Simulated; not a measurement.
Computed results, one entry a study.

```xyz
8
Lattice="3.881 0.000 0.000 -1.940 3.361 0.000 0.000 0.000 12.767" Properties=species:S:1:pos:R:3 pbc="T T T" subject="Lattice dynamics of (ZnS)1(ZnSe)3 [0001] superlattice, started as wurtzite" method="DFT LDA, scalar-relativistic, plane waves, PAW" program="unnamed code" settings_of_one_run="cutoff 420 eV, 9×9×2 k-mesh, fixed occupations" cost="3 runs, 16 min in all on 8 threads of Intel Xeon 6975P-C (Granite Rapids), shared host (the runs of this entry)" notes="The structure was built from a prototype and need not be the compound’s stable phase. The program’s warnings: field response mesh resolution. With the field response the log warns that the k mesh is coarse for the force constants too, so the frequencies may not be converged. The starting cell was built on a prototype and not taken from a measurement, so the phase need not exist. With the macroscopic field of the longitudinal modes the top of the zone-centre spectrum lies at 336 cm⁻¹, against 324 cm⁻¹ without it. Averaged over orientations, the strongest Raman line at 532 nm and 300 K is at 120 cm⁻¹, among the modes without the field; their longitudinal partners can be Raman active too. The tensors are the static, non-resonant ones, while 532 nm light (2.33 eV) lies above the computed gap. These are harmonic frequencies at zero temperature: anharmonic shifts, linewidths and thermal expansion are left out." space_group_after_relaxation_within_0p01_a="P3m1" volume_per_atom="20.8 Å³" gap_on_the_k_mesh="1.36 eV" highest_optical_mode_at_the_zone_centre_no_lo_to_term="324 cm⁻¹" top_of_the_zone_centre_spectrum_with_the_field="336 cm⁻¹" lowest_optical_zone_centre_mode="44.2 cm⁻¹" mean_high_frequency_dielectric_constant="7.02" mean_static_dielectric_constant="9.58" largest_born_charge_third_of_the_trace="-2.07 e" imaginary_modes_at_gamma_the_only_wavevector_solved="none"
S     0.000    2.240    2.405
Se    1.940    1.120    5.513
Se    0.000    2.240    8.767
Se    1.940    1.120   12.021
Zn    0.000    2.240    0.107
Zn    1.940    1.120    3.093
Zn    0.000    2.240    6.358
Zn    1.940    1.120    9.611
```

[Logs are printed without paths, hosts, clocks, repeated set-up lines and the standing remarks that a program may print on its own settings, such as how far it seeks lower states.]

[Hosts, paths, dates, database ids (printed as entryN), source tags and the programs' standing remarks are cut or masked in the printed files.]
